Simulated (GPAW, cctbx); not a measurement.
# Bonding in BaSr2Al2Pb2 as X-rays see it

Question: by how much does bonding change the X-ray structure factors of BaSr2Al2Pb2, and what does a routine refinement make of it?

The start was made by putting kin elements into a known structure type; the compound need not exist, or be stable, in this form. All numbers below are calculated.

## Step 1: Relax the structure

The density hangs on the geometry, so cell and atoms are relaxed first, with the symmetry held. The cutoff is set higher than for the density because stress converges slowly with plane waves.

Settings: GPAW 26.7.0, PBE, 570 eV, 4×4×4 k-points, Fermi–Dirac width 0.1 eV, BFGS to 0.03 eV/Å.

```text
cell
1.0
     4.479000000    0.000000000    0.000000000
     0.000000000   -5.081000000    0.000000000
    -2.239500000    2.540500000  -10.194500000
Pb Ba Sr Al
2 1 2 2
Direct
0.855500000 0.355500000 0.711000000
0.144500000 0.644500000 0.289000000
0.000000000 0.000000000 0.000000000
0.313400000 0.813400000 0.626800000
0.686600000 0.186600000 0.373200000
0.433700000 0.433700000 0.867400000
0.566300000 0.566300000 0.132600000
```

```console
$ OMP_NUM_THREADS=1 mpirun -n 4 gpaw python run.py > gpaw.log
```

```text
BFGS:    0      -23.217422        0.670650
BFGS:    1      -23.235173        0.632983
BFGS:    2      -23.312064        0.325117
BFGS:    3      -23.318181        0.315571
...
BFGS:    8      -23.370488        0.060226
BFGS:    9      -23.371551        0.046923
BFGS:   10      -23.371960        0.025899
cell  4.6653 5.1332 10.6823  103.90 102.61 90.00
volume 241.960 A^3, largest force 0.026 eV/A, largest stress 0.02 GPa
```

After 10 steps the volume has changed by +4.3 % and the energy by -0.155 eV; the largest stress left is 0.02 GPa. It took 11 min on 4 cores of Arm Neoverse V2 (shared host), peak memory 2.3 GiB.

Relaxed structure: Immm (no. 71), a = 4.6653 Å, b = 5.1332 Å, c = 20.2073 Å, α = 90.00°, β = 90.00°, γ = 90.00°.

```
atom  mult.    x    y       z
 Pb1      4    0  1/2  0.1437
 Ba1      2    0    0       0
 Sr1      4  1/2    0  0.1813
 Al1      4  1/2  1/2  0.0635
```

## Step 2: The all-electron density

X-rays see the whole electron density, so the PAW density is rebuilt with its core regions. Subtracting spherical free atoms from the same code cancels the cores and leaves the deformation density Δρ, the part due to bonding.

Settings: PBE, 450 eV, 5×5×5 k-points, Fermi–Dirac width 0.1 eV; primitive cell of 7 atoms.

```console
$ OMP_NUM_THREADS=1 mpirun -n 4 gpaw python run.py > gpaw.log
```

```text
|iter:   1|       0s |  -23.980795 | +0.08 |       |
|iter:   2|       9s |  -23.828237 | -1.15 | -1.21 |
|iter:   3|      18s |  -23.352820 | -1.88 | -1.27 |
...
|iter:   9|      72s |  -23.311389c| -6.44 | -4.14c|
|iter:  10|      81s |  -23.311389c| -7.03 | -4.47c|
|iter:  11|      90s |  -23.311390c| -7.89c| -5.02c|
```

```text
gpts.py:43: UserWarning: Initial realspace grid (24,27,54) inconsistent with symmetries.
gpts.py:43: UserWarning: Initial realspace grid (24,27,54) inconsistent with symmetries.
gpts.py:43: UserWarning: Initial realspace grid (24,27,54) inconsistent with symmetries.
gpts.py:43: UserWarning: Initial realspace grid (24,27,54) inconsistent with symmetries.
gpts.py:70: UserWarning: Using symmetrized grid: (54,54,54).
gpts.py:70: UserWarning: Using symmetrized grid: (54,54,54).
gpts.py:70: UserWarning: Using symmetrized grid: (54,54,54).
gpts.py:70: UserWarning: Using symmetrized grid: (54,54,54).
grid (108, 108, 108)  electrons 322.000  moved by bonding 1.512 e
deformation density beyond 0.5 A of the nuclei: max 0.086, min -0.058 e/A^3
atom        x       y       z   Voronoi charge  moment
Pb1    0.8563  0.3563  0.7126     -0.243       0.00
Pb2    0.1437  0.6437  0.2874     -0.243       0.00
Ba3    0.0000  0.0000  0.0000      0.134       0.00
Sr4    0.3187  0.8187  0.6375      0.275       0.00
Sr5    0.6813  0.1813  0.3625      0.275       0.00
Al6    0.4365  0.4365  0.8729     -0.098       0.00
Al7    0.5635  0.5635  0.1271     -0.098       0.00
mean inner potential of superposed free atoms 15.755 V
total magnetic moment 0.000 muB
```

Deformation density in a plane through the shortest contact of the Al atom at the origin, in 0.01 e/Å³ (clipped at ±99); x from -1.6 to 4.2 Å, y from 2.4 down to -2.4 Å:

```text
  .   .  -5  -1   0   0  -1  -2  -2  -1   0   0  -1  -5   .   .
  .   0  -5   0   1   0  -1  -2  -2  -1   0   1   0  -5   0   .
 -4  -4   1   3   2   0  -1  -1  -1  -1   0   2   3   1  -4  -4
  1   3   6   4   1  -1  -1   0   0  -1  -1   1   4   6   3   1
  2   4   4   1  -3  -4  -1   2   2  -1  -4  -3   1   4   4   2
  1   0  -1  -3   .  -3   0   6   6   0  -3   .  -3  -1   0   1
  0  -1  -4   .   .   .   1   8   8   1   .   .   .  -4  -1   0
  1   0  -1  -3   .  -3   0   6   6   0  -3   .  -3  -1   0   1
  2   4   4   1  -3  -4  -1   2   2  -1  -4  -3   1   4   4   2
  1   3   6   4   1  -1  -1   0   0  -1  -1   1   4   6   3   1
 -4  -4   1   3   2   0  -1  -1  -1  -1   0   2   3   1  -4  -4
  .   0  -5   0   1   0  -1  -2  -2  -1   0   1   0  -5   0   .
  .   .  -5  -1   0   0  -1  -2  -2  -1   0   0  -1  -5   .   .
```

Atoms in or within 0.15 Å of the plane: Al (0.0, 0.0), Al (2.6, 0.0) Å. Dots mark points within about 0.45 Å of a nucleus; large values next to them are atomic features.

Pb gains most (-0.24 e) and Sr loses most (+0.28 e); Pb is the most electronegative element, but the order of the others doesn't follow electronegativity. Along the shortest contact from the Al atom at the map's origin, Al–Al at 2.57 Å, Δρ is +0.09 e/Å³ at the midpoint: a bond charge, the mark of covalency. At the midpoints of other shortest contacts it is +0.06 (Pb–Al, 2.84 Å) e/Å³. Point values carry grid noise of about 0.01 e/Å³. The run needed 11 iterations, 1.9 min.

## Step 3: Structure factors

The Fourier components of Δρ, added to those of the free atoms, give the static X-ray structure factors; the Mott–Bethe relation turns them into the Fourier components V of the potential that fast electrons feel.

```text
static structure factors of the conventional cell: F in electrons, V (Mott-Bethe) in volts
   h  k  l      d  |F| table  |F| free   |F| DFT   change   |V| free  |V| DFT  change %
   0  0  2 10.1037    27.483    27.404    27.039   -0.365     0.512    0.160    -68.8
   0  0  4  5.0518   197.349   196.948   197.507    0.558     2.061    1.926     -6.5
   0  1  1  4.9752    73.689    73.294    73.712    0.417     0.498    0.400    -19.7
   1  0  1  4.5457   193.946   193.680   193.665   -0.016     1.941    1.944      0.2
   0  1  3  4.0828   230.694   230.268   230.625    0.357     2.254    2.198     -2.5
   1  0  3  3.8352    63.104    62.647    63.273    0.626     0.587    0.674     14.9
   1  1  0  3.4525   288.789   288.556   288.668    0.112     3.098    3.086     -0.4
   0  0  6  3.3679   367.406   367.312   367.939    0.626     5.229    5.162     -1.3
   1  1  2  3.2670   274.808   274.904   275.397    0.493     4.906    4.856     -1.0
   0  1  5  3.1754   274.361   274.427   274.506    0.079     4.763    4.756     -0.2
   1  0  5  3.0547    51.906    51.856    51.832   -0.023     0.486    0.488      0.4
   1  1  4  2.8504   365.878   365.744   365.516   -0.228     4.693    4.711      0.4
   0  2  0  2.5666   527.544   527.419   526.335   -1.085     7.274    7.342      0.9
   0  0  8  2.5259   102.553   102.531   102.454   -0.076     0.378    0.383      1.2
```

The largest X-ray change is -1.08 e on 020, 0.2 % of |F|. For electrons V goes as (Z − F)/g², so a change of F counts against Z − F, which is small at low angle and wherever the atoms' terms cancel: |V| of 002 moves by -68.8 % (0.51 to 0.16 V) against -1.3 % in |F|. These compare absolute values; so weak a component may also change sign. The last three rows still change by up to 1.08 e; the table stops while the angles are still low. The tabulated Hartree–Fock atoms differ from the free DFT atoms by up to 0.46 e, so the choice of reference atom matters too.

## Step 4: Refining ordinary atoms against data with bonding

Routine crystallography fits spherical atoms. To see the bias, intensities are simulated from tabulated atoms plus the DFT change ΔF, so that bonding alone can misfit (11164 reflections of the full sphere, merged to the counts below, to 0.45 Å, 1.5 % proportional noise plus counting noise, assumed isotropic U as listed, Δρ smeared by the mean U) and refined with cctbx over different ranges.

```
                    range  data      R1  GooF  U Pb1 (true 0.0026)  U Ba1 (true 0.0031)  U Sr1 (true 0.0036)  U Al1 (true 0.0051)  largest shift (Å)  Δρ max, min (e/Å³)
                 all data  1620  0.0045  0.93               0.0026               0.0031               0.0036               0.0051             0.0000         0.67, -0.59
 low resolution, d > 0.84   280  0.0037  0.93               0.0026               0.0031               0.0036               0.0050             0.0008         0.32, -0.29
     high order, d < 0.75  1242  0.0050  0.93               0.0026               0.0031               0.0036               0.0051             0.0002         0.61, -0.48
occupancies free, d > 0.7   462  0.0038  0.94               0.0026               0.0031               0.0036               0.0051             0.0006         0.40, -0.29
```

With all data GooF is 0.93, so at this noise the bonding hardly shows; the top residual peak lies 1.51 Å from Al and 1.51 Å from Al, between them. No U is off by more than 3 s.u. at low resolution. With Pb1 held at 1 and the scale free, the other occupancies refine to Ba1 0.999(0.001), Sr1 0.999(0.001) and Al1 1.001(0.004), within three s.u. of full.

## Step 5: Answer

Bonding moves 1.51 e in the primitive cell of BaSr2Al2Pb2 and changes the structure factors of the conventional cell in the table above by at most 1.08 e (020, 0.2 %), and among reflections above 2 % of the strongest by up to 1.3 % (002). The shortest bond, Al–Al, has Δρ = +0.09 e/Å³ at its midpoint, a covalent bond charge. With all data GooF is 0.93, so at this noise the bonding hardly shows. Limits: static density, frozen cores, no spin–orbit coupling.

[Outputs are excerpts: Python notices, other lines and further rows are left out; steps that failed or that the build refused (PBEsol, TPSS) are not shown.]

[Logs are printed without paths, hosts, clocks, repeated set-up lines and the standing remarks that a program may print on its own settings, such as how far it seeks lower states.]
